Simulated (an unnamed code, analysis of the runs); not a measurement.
# linear C chain: one bond drawn out, part 2 of 3

Aim: how does the conductance of a linear C chain fall as one bond is opened?

unnamed code; DFT PBEsol, plane waves, PAW; relaxation of a chain's period (the session's first sound run).

So far, transmission at the energy nearest the Fermi level, one spin: step 4 (transmission, stretch of the bond -0.2 Å, k-mesh 1×1×6) 1.87; step 5 (stretch of the bond 0.3 Å) 1.70. Also conductance of the lead as this run defines it (G₀): step 3 (the wire at its relaxed period) 2.00.

### Step 7. Transmission between the leads, stretch of the bond 0.7 Å, k-mesh 1×1×6

This step: DFT PBEsol, plane waves, PAW; transmission of a junction in a chain (unnamed code).

The bond is now opened by 0.7 Å, the other bonds kept.

The cell differs from the one that the last finished run ended in (c 20.798 → 21.198 Å).

Input file input.yaml:

```yaml
crystal:
  lattice:
    - [7.5, 0.0, 0.0]
    - [0.0, 7.5, 0.0]
    - [0.0, 0.0, 21.1980740246]
  atoms:
    - { symbol: C, position: [0.5, 0.5, 0.0] }
    - { symbol: C, position: [0.5, 0.5, 0.060436133] }
    - { symbol: C, position: [0.5, 0.5, 0.120872267] }
    - { symbol: C, position: [0.5, 0.5, 0.1813084] }
    - { symbol: C, position: [0.5, 0.5, 0.241744533] }
    - { symbol: C, position: [0.5, 0.5, 0.302180666] }
    - { symbol: C, position: [0.5, 0.5, 0.3626168] }
    - { symbol: C, position: [0.5, 0.5, 0.423052933] }
    - { symbol: C, position: [0.5, 0.5, 0.516510934] }
    - { symbol: C, position: [0.5, 0.5, 0.576947067] }
    - { symbol: C, position: [0.5, 0.5, 0.6373832] }
    - { symbol: C, position: [0.5, 0.5, 0.697819334] }
    - { symbol: C, position: [0.5, 0.5, 0.758255467] }
    - { symbol: C, position: [0.5, 0.5, 0.8186916] }
    - { symbol: C, position: [0.5, 0.5, 0.879127733] }
    - { symbol: C, position: [0.5, 0.5, 0.939563867] }
kpoints:
  mp_grid: { grid: [1, 1, 6] }
scf:
  occupations: { method: fermi_dirac, width: 0.05 }
hamiltonian:
  xc: pbesol
output:
  transmission:
    e_range: [-2, 2]
    de: 0.035
    kmesh: [1, 1]
    reduced_basis: true
    leads: [[15, 0]]
  dos: { projected: true, e_range: [-4, 3] }
  write_potential: true
  write_density: true
  volumetric_format: npy
```

Launch:

```bash
dft run input.yaml --threads 4 --pin off --max-ram 8192MiB --backend cpu --events-out ev --progress --plain --runs-dir out
```

Elapsed: 12 s, on 4 threads of AMD EPYC 9R14 (Zen 4), shared host; peak memory 1.7 GiB; 42 s of CPU time.

Table of transmission, one spin by energy, zero at the Fermi level:

```csv
energy (eV),"transmission, one spin"
-2.000,0.486
-1.895,0.494
-1.790,0.503
-1.685,0.515
-1.615,0.523
-1.510,0.538
-1.405,0.555
-1.300,0.574
-1.195,0.596
-1.090,0.619
-0.985,0.643
-0.915,0.659
-0.810,0.684
-0.705,0.708
-0.600,0.730
-0.495,0.751
-0.390,0.769
-0.285,0.784
-0.215,0.792
-0.110,0.801
-0.005,0.807
0.100,0.810
0.135,0.810
0.205,0.809
0.310,0.807
0.415,0.802
0.485,0.798
0.590,0.791
0.695,0.784
0.800,0.776
0.905,0.769
1.010,0.763
1.115,0.757
1.185,0.754
1.290,0.750
1.395,0.747
1.500,0.746
1.605,0.746
1.710,0.747
1.815,0.749
1.885,0.750
```

The conductance is 0.807 G₀, with 2 channels a spin open in the lead. The conductance is 0.47 times that of the last run that gave one. The lead's Hamiltonian steps by 3.8 meV, which the program lets pass, though it counts in the error estimate.

### Step 8. The open system, stretch of the bond 1.2 Å, k-mesh 1×1×6

The bond is now opened by 1.2 Å, the other bonds kept.

The cell differs from the one that the last finished run ended in (c 21.198 → 21.698 Å).

input.yaml, the sections that differ from step 7:

```yaml
crystal:
  lattice:
    - [7.5, 0.0, 0.0]
    - [0.0, 7.5, 0.0]
    - [0.0, 0.0, 21.6980740246]
  atoms:
    - { symbol: C, position: [0.5, 0.5, 0.0] }
    - { symbol: C, position: [0.5, 0.5, 0.059043472] }
    - { symbol: C, position: [0.5, 0.5, 0.118086944] }
    - { symbol: C, position: [0.5, 0.5, 0.177130416] }
    - { symbol: C, position: [0.5, 0.5, 0.236173888] }
    - { symbol: C, position: [0.5, 0.5, 0.29521736] }
    - { symbol: C, position: [0.5, 0.5, 0.354260832] }
    - { symbol: C, position: [0.5, 0.5, 0.413304304] }
    - { symbol: C, position: [0.5, 0.5, 0.527652224] }
    - { symbol: C, position: [0.5, 0.5, 0.586695696] }
    - { symbol: C, position: [0.5, 0.5, 0.645739168] }
    - { symbol: C, position: [0.5, 0.5, 0.70478264] }
    - { symbol: C, position: [0.5, 0.5, 0.763826112] }
    - { symbol: C, position: [0.5, 0.5, 0.822869584] }
    - { symbol: C, position: [0.5, 0.5, 0.881913056] }
    - { symbol: C, position: [0.5, 0.5, 0.940956528] }
# kpoints, scf, hamiltonian, output: as in step 7
```

It took 13 s on 4 threads; peak memory 1.8 GiB.

The transmission, one spin by energy, zero at the Fermi level:

```csv
energy (eV),"transmission, one spin"
-2.000,0.0333
-1.790,0.0390
-1.615,0.0442
-1.405,0.0514
-1.195,0.0597
-0.985,0.0693
-0.810,0.0781
-0.600,0.0893
-0.390,0.100
-0.215,0.109
-0.005,0.117
0.205,0.122
0.415,0.126
0.590,0.126
0.800,0.126
1.010,0.126
1.185,0.125
1.395,0.125
1.605,0.126
1.815,0.129
```

The conductance is 0.117 G₀, with 2 channels a spin open in the lead. The conductance is 0.14 times that of the last run that gave one. The lead's Hamiltonian steps by 2.8 meV, which the program lets pass, though it counts in the error estimate.

### Step 9. Transmission between the leads, stretch of the bond 1.8 Å, k-mesh 1×1×6

The bond is now opened by 1.8 Å, the other bonds kept.

The cell differs from the one that the last finished run ended in (c 21.698 → 22.298 Å).

Input file input.yaml:

```yaml
crystal:
  lattice:
    - [7.5, 0.0, 0.0]
    - [0.0, 7.5, 0.0]
    - [0.0, 0.0, 22.2980740246]
  atoms:
    - { symbol: C, position: [0.5, 0.5, 0.0] }
    - { symbol: C, position: [0.5, 0.5, 0.057454721] }
    - { symbol: C, position: [0.5, 0.5, 0.114909442] }
    - { symbol: C, position: [0.5, 0.5, 0.172364164] }
    - { symbol: C, position: [0.5, 0.5, 0.229818885] }
    - { symbol: C, position: [0.5, 0.5, 0.287273606] }
    - { symbol: C, position: [0.5, 0.5, 0.344728327] }
    - { symbol: C, position: [0.5, 0.5, 0.402183048] }
    - { symbol: C, position: [0.5, 0.5, 0.54036223] }
    - { symbol: C, position: [0.5, 0.5, 0.597816952] }
    - { symbol: C, position: [0.5, 0.5, 0.655271673] }
    - { symbol: C, position: [0.5, 0.5, 0.712726394] }
    - { symbol: C, position: [0.5, 0.5, 0.770181115] }
    - { symbol: C, position: [0.5, 0.5, 0.827635836] }
    - { symbol: C, position: [0.5, 0.5, 0.885090558] }
    - { symbol: C, position: [0.5, 0.5, 0.942545279] }
kpoints:
  mp_grid: { grid: [1, 1, 6] }
scf:
  occupations: { method: fermi_dirac, width: 0.05 }
hamiltonian:
  xc: pbesol
output:
  transmission:
    e_range: [-2, 2]
    de: 0.035
    kmesh: [1, 1]
    reduced_basis: true
    leads: [[15, 0]]
  dos: { projected: true, e_range: [-4, 3] }
  write_potential: true
  write_density: true
  volumetric_format: npy
  elf: true
```

Run time: 14 s. Hardware: 4 threads; peak memory 1.8 GiB; 48 s of CPU time.

The conductance is 0.00879 G₀, with 2 channels a spin open in the lead. The conductance is 0.075 times that of the last run that gave one. The lead's Hamiltonian steps by 8.4 meV, which the program lets pass, though it counts in the error estimate.

### Step 10. Landauer integrals

This step: Landauer integrals over the computed T(E), interpolated linearly between its energies (analysis of the runs above).

This step gave:

| Item | Value |
| --- | --- |
| conductance at 300 K, interpolated from T(E) | 0.008791 G₀ |
| thermopower at 300 K | -3.123 μV/K |
| Lorenz number over L0 | 0.9973 |

T(E) held rigid; rough near sharp steps of T(E). The conductance at 300 K by shift of the leads' level:

```csv
shift of the leads' level (eV),conductance at 300 K (G₀)
-1.6,0.00211
-1.4,0.00263
-1.2,0.00327
-1.0,0.00406
-0.8,0.00497
-0.6,0.00597
-0.4,0.00699
-0.2,0.00796
0.0,0.00879
0.2,0.00945
0.4,0.00994
0.6,0.0103
0.8,0.0106
1.0,0.0108
1.2,0.0111
1.4,0.0114
1.6,0.0119
```

T(E) held rigid; rough near sharp steps of T(E). Table of thermopower at 300 K by shift of the leads' level:

shift of the leads' level (eV), thermopower at 300 K (μV/K) and a bar from the least value:
```
    -1.65      -7.99 
    -1.55      -8.05 
    -1.40      -8.09 
    -1.30      -8.07 
    -1.20      -8.00 
    -1.10      -7.87 #
    -0.95      -7.56 ##
    -0.85      -7.28 ###
    -0.75      -6.92 #####
    -0.65      -6.51 #######
    -0.50      -5.80 #########
    -0.40      -5.27 ############
    -0.30      -4.73 ##############
    -0.15      -3.91 #################
    -0.05      -3.38 ###################
     0.05      -2.88 ######################
     0.15      -2.42 #######################
     0.30      -1.84 ##########################
     0.40      -1.52 ###########################
     0.50      -1.27 ############################
     0.65      -1.00 #############################
     0.75      -0.90 ##############################
     0.85      -0.84 ##############################
     0.95      -0.84 ##############################
     1.10      -0.90 ##############################
     1.20      -0.99 #############################
     1.30      -1.10 #############################
     1.40      -1.23 ############################
     1.55      -1.45 ###########################
     1.65      -1.60 ###########################
```

The two levels move by half the bias each and T(E) is held rigid. Current from the zero-bias T(E) against bias:

```csv
bias (V),current from the zero-bias T(E) (μA)
0.000,0
0.100,0.0681
0.200,0.136
0.300,0.204
0.400,0.272
0.500,0.339
0.600,0.406
0.700,0.472
0.800,0.538
0.900,0.603
1.000,0.668
1.100,0.732
1.200,0.795
1.300,0.858
1.400,0.920
1.500,0.981
1.600,1.04
1.700,1.10
1.800,1.16
1.900,1.22
2.000,1.28
```

The thermopower is -3.12 μV/K. The Lorenz ratio is 1.00, where the Wiedemann-Franz law gives 1. Moving the level by up to 0.1 eV either way gives -3.6 to -2.6 μV/K.

### Step 11. Transmission, stretch of the bond 2.5 Å, k-mesh 1×1×6

This step: DFT PBEsol, plane waves, PAW; transmission of a junction in a chain (unnamed code).

The bond is now opened by 2.5 Å, the other bonds kept.

The cell differs from the one that the last finished run ended in (c 22.298 → 22.998 Å).

Input file input.yaml:

```yaml
crystal:
  lattice:
    - [7.5, 0.0, 0.0]
    - [0.0, 7.5, 0.0]
    - [0.0, 0.0, 22.9980740246]
  atoms:
    - { symbol: C, position: [0.5, 0.5, 0.0] }
    - { symbol: C, position: [0.5, 0.5, 0.055705953] }
    - { symbol: C, position: [0.5, 0.5, 0.111411906] }
    - { symbol: C, position: [0.5, 0.5, 0.167117858] }
    - { symbol: C, position: [0.5, 0.5, 0.222823811] }
    - { symbol: C, position: [0.5, 0.5, 0.278529764] }
    - { symbol: C, position: [0.5, 0.5, 0.334235717] }
    - { symbol: C, position: [0.5, 0.5, 0.38994167] }
    - { symbol: C, position: [0.5, 0.5, 0.554352377] }
    - { symbol: C, position: [0.5, 0.5, 0.61005833] }
    - { symbol: C, position: [0.5, 0.5, 0.665764283] }
    - { symbol: C, position: [0.5, 0.5, 0.721470236] }
    - { symbol: C, position: [0.5, 0.5, 0.777176189] }
    - { symbol: C, position: [0.5, 0.5, 0.832882142] }
    - { symbol: C, position: [0.5, 0.5, 0.888588094] }
    - { symbol: C, position: [0.5, 0.5, 0.944294047] }
kpoints:
  mp_grid: { grid: [1, 1, 6] }
scf:
  occupations: { method: fermi_dirac, width: 0.05 }
hamiltonian:
  xc: pbesol
output:
  transmission:
    e_range: [-2, 2]
    de: 0.035
    kmesh: [1, 1]
    reduced_basis: true
    leads: [[15, 0]]
  dos: { projected: true, e_range: [-4, 3] }
  write_potential: true
  write_density: true
  volumetric_format: npy
```

Elapsed: 13 s, on 4 threads; peak memory 1.9 GiB; 47 s of CPU time.

The transmission, one spin by energy, zero at the Fermi level:

energy (eV), transmission, one spin and a bar:
```
   -2.000    0.00007 
   -1.895    0.00008 
   -1.790    0.00009 #
   -1.685    0.00011 #
   -1.615    0.00012 #
   -1.510    0.00013 ##
   -1.405    0.00015 ##
   -1.300    0.00017 ###
   -1.195    0.00020 ###
   -1.090    0.00022 ####
   -0.985    0.00026 #####
   -0.915    0.00028 ######
   -0.810    0.00031 #######
   -0.705    0.00035 ########
   -0.600    0.00039 #########
   -0.495    0.00043 ##########
   -0.390    0.00048 ###########
   -0.285    0.00052 ############
   -0.215    0.00055 #############
   -0.110    0.00059 ##############
   -0.005    0.00062 ###############
    0.100    0.00066 ################
    0.205    0.00069 #################
    0.310    0.00072 ##################
    0.415    0.00075 ##################
    0.485    0.00077 ###################
    0.590    0.00079 ####################
    0.695    0.00081 ####################
    0.800    0.00084 #####################
    0.905    0.00086 #####################
    1.010    0.00088 ######################
    1.115    0.00091 #######################
    1.185    0.00092 #######################
    1.290    0.00095 ########################
    1.395    0.00098 #########################
    1.500    0.00102 ##########################
    1.605    0.00105 ###########################
    1.710    0.00109 ############################
    1.815    0.00114 #############################
    1.885    0.00117 ##############################
```

The conductance is 6.3e-4 G₀, with 2 channels a spin open in the lead. The conductance is 0.071 times that of the last run that gave one. The lead's Hamiltonian steps by 10.5 meV, which the program lets pass, though it counts in the error estimate.

### Step 12. Transmission between the leads, stretch of the bond 3.3 Å, k-mesh 1×1×6

The bond is now opened by 3.3 Å, the other bonds kept.

The cell differs from the one that the last finished run ended in (c 22.998 → 23.798 Å).

input.yaml, the sections that differ from step 11:

```yaml
crystal:
  lattice:
    - [7.5, 0.0, 0.0]
    - [0.0, 7.5, 0.0]
    - [0.0, 0.0, 23.7980740246]
  atoms:
    - { symbol: C, position: [0.5, 0.5, 0.0] }
    - { symbol: C, position: [0.5, 0.5, 0.053833332] }
    - { symbol: C, position: [0.5, 0.5, 0.107666665] }
    - { symbol: C, position: [0.5, 0.5, 0.161499997] }
    - { symbol: C, position: [0.5, 0.5, 0.215333329] }
    - { symbol: C, position: [0.5, 0.5, 0.269166661] }
    - { symbol: C, position: [0.5, 0.5, 0.322999994] }
    - { symbol: C, position: [0.5, 0.5, 0.376833326] }
    - { symbol: C, position: [0.5, 0.5, 0.569333342] }
    - { symbol: C, position: [0.5, 0.5, 0.623166674] }
    - { symbol: C, position: [0.5, 0.5, 0.677000006] }
    - { symbol: C, position: [0.5, 0.5, 0.730833339] }
    - { symbol: C, position: [0.5, 0.5, 0.784666671] }
    - { symbol: C, position: [0.5, 0.5, 0.838500003] }
    - { symbol: C, position: [0.5, 0.5, 0.892333335] }
    - { symbol: C, position: [0.5, 0.5, 0.946166668] }
# kpoints, scf, hamiltonian, output: as in step 11
```

It took 14 s on 4 threads; peak memory 1.9 GiB; 48 s of CPU time.

The conductance is 3.9e-5 G₀, with 2 channels a spin open in the lead. The conductance is 0.062 times that of the last run that gave one. The lead's Hamiltonian steps by 10.8 meV, which the program lets pass, though it counts in the error estimate.

### Step 13. Transmission, stretch of the bond 4.2 Å, k-mesh 1×1×5

The bond is now opened by 4.2 Å, the other bonds kept.

The cell differs from the one that the last finished run ended in (c 23.798 → 24.698 Å).

input.yaml, the sections that differ from step 12:

```yaml
crystal:
  lattice:
    - [7.5, 0.0, 0.0]
    - [0.0, 7.5, 0.0]
    - [0.0, 0.0, 24.6980740246]
  atoms:
    - { symbol: C, position: [0.5, 0.5, 0.0] }
    - { symbol: C, position: [0.5, 0.5, 0.051871641] }
    - { symbol: C, position: [0.5, 0.5, 0.103743282] }
    - { symbol: C, position: [0.5, 0.5, 0.155614923] }
    - { symbol: C, position: [0.5, 0.5, 0.207486564] }
    - { symbol: C, position: [0.5, 0.5, 0.259358204] }
    - { symbol: C, position: [0.5, 0.5, 0.311229845] }
    - { symbol: C, position: [0.5, 0.5, 0.363101486] }
    - { symbol: C, position: [0.5, 0.5, 0.585026873] }
    - { symbol: C, position: [0.5, 0.5, 0.636898514] }
    - { symbol: C, position: [0.5, 0.5, 0.688770155] }
    - { symbol: C, position: [0.5, 0.5, 0.740641796] }
    - { symbol: C, position: [0.5, 0.5, 0.792513436] }
    - { symbol: C, position: [0.5, 0.5, 0.844385077] }
    - { symbol: C, position: [0.5, 0.5, 0.896256718] }
    - { symbol: C, position: [0.5, 0.5, 0.948128359] }
kpoints:
  mp_grid: { grid: [1, 1, 5] }
# scf, hamiltonian, output: as in step 12
```

The job ended after 14 s (4 threads; peak memory 1.7 GiB; 50 s of CPU time).

The transmission, one spin by energy, zero at the Fermi level:

```csv
energy (eV),"transmission, one spin"
-2.00,1.2e-7
-1.90,1.4e-7
-1.79,1.7e-7
-1.69,2.0e-7
-1.58,2.3e-7
-1.48,2.7e-7
-1.37,3.2e-7
-1.23,3.9e-7
-1.12,4.6e-7
-1.02,5.4e-7
-0.92,6.3e-7
-0.81,7.3e-7
-0.70,8.5e-7
-0.60,9.7e-7
-0.49,1.1e-6
-0.39,1.3e-6
-0.28,1.4e-6
-0.18,1.6e-6
-0.07,1.7e-6
-0.01,1.8e-6
0.07,1.9e-6
0.17,2.1e-6
0.28,2.3e-6
0.38,2.4e-6
0.48,2.6e-6
0.59,2.8e-6
0.69,2.9e-6
0.80,3.1e-6
0.91,3.3e-6
1.01,3.5e-6
1.11,3.7e-6
1.22,4.0e-6
1.36,4.3e-6
1.47,4.6e-6
1.57,4.9e-6
1.68,5.3e-6
1.78,5.7e-6
1.89,6.2e-6
1.99,6.7e-6
```

The conductance is 1.8e-6 G₀, with 2 channels a spin open in the lead. The conductance is 0.047 times that of the last run that gave one. The lead's Hamiltonian steps by 11.0 meV, which the program lets pass, though it counts in the error estimate.

### Step 14. The series together

Times are for 4 threads of AMD EPYC 9R14 (Zen 4), shared host. The series side by side:

```csv
no.,stretch of the bond (Å),conductance at 300 K (G₀),time,memory (GiB)
1,-0.2,1.874,9.8 s,1.7
2,0.3,1.704,9.7 s,1.7
3,0.7,0.8070,12 s,1.7
4,1.2,0.1169,13 s,1.8
5,1.8,0.008792,14 s,1.8
6,2.5,6.25e-4,13 s,1.9
7,3.3,3.89e-5,14 s,1.9
8,4.2,1.84e-6,14 s,1.7
```

The runs together. The transmission by energy, zero at the Fermi level:

```csv
energy (eV),-0.2,0.3,1.2,1.8,3.3,4.2
-2.000,1.76,1.47,0.0333,0.00137,3.5e-6,1.2e-7
-1.790,1.77,1.49,0.0390,0.00171,4.6e-6,1.7e-7
-1.615,1.78,1.51,0.0442,0.00207,5.9e-6,2.2e-7
-1.405,1.80,1.53,0.0514,0.00261,7.9e-6,3.0e-7
-1.195,1.81,1.57,0.0597,0.00329,1.0e-5,4.2e-7
-0.985,1.83,1.61,0.0693,0.00412,1.4e-5,5.7e-7
-0.810,1.85,1.64,0.0781,0.00492,1.7e-5,7.3e-7
-0.600,1.86,1.67,0.0893,0.00597,2.3e-5,9.7e-7
-0.390,1.87,1.69,0.100,0.00705,2.8e-5,1.3e-6
-0.215,1.87,1.70,0.109,0.00789,3.3e-5,1.5e-6
-0.075,1.87,1.70,0.114,0.00850,3.7e-5,1.7e-6
-0.005,1.87,1.70,0.117,0.00878,3.9e-5,1.8e-6
0.205,1.87,1.70,0.122,0.00947,4.4e-5,2.2e-6
0.415,1.86,1.69,0.126,0.00998,4.9e-5,2.5e-6
0.590,1.86,1.68,0.126,0.0103,5.3e-5,2.8e-6
0.800,1.85,1.66,0.126,0.0106,5.8e-5,3.1e-6
1.010,1.84,1.65,0.126,0.0108,6.3e-5,3.5e-6
1.185,1.83,1.64,0.125,0.0111,6.8e-5,3.9e-6
1.395,1.82,1.63,0.125,0.0114,7.5e-5,4.4e-6
1.605,1.82,1.62,0.126,0.0119,8.2e-5,5.1e-6
1.815,1.81,1.62,0.129,0.0125,9.2e-5,5.9e-6
```

[end of part 2 of 3]

[Logs are printed without paths, hosts, clocks, repeated set-up lines and the standing remarks that a program may print on its own settings, such as how far it seeks lower states.]

[Hosts, paths, dates, database ids (printed as entryN), source tags and the programs' standing remarks are cut or masked in the printed files.]
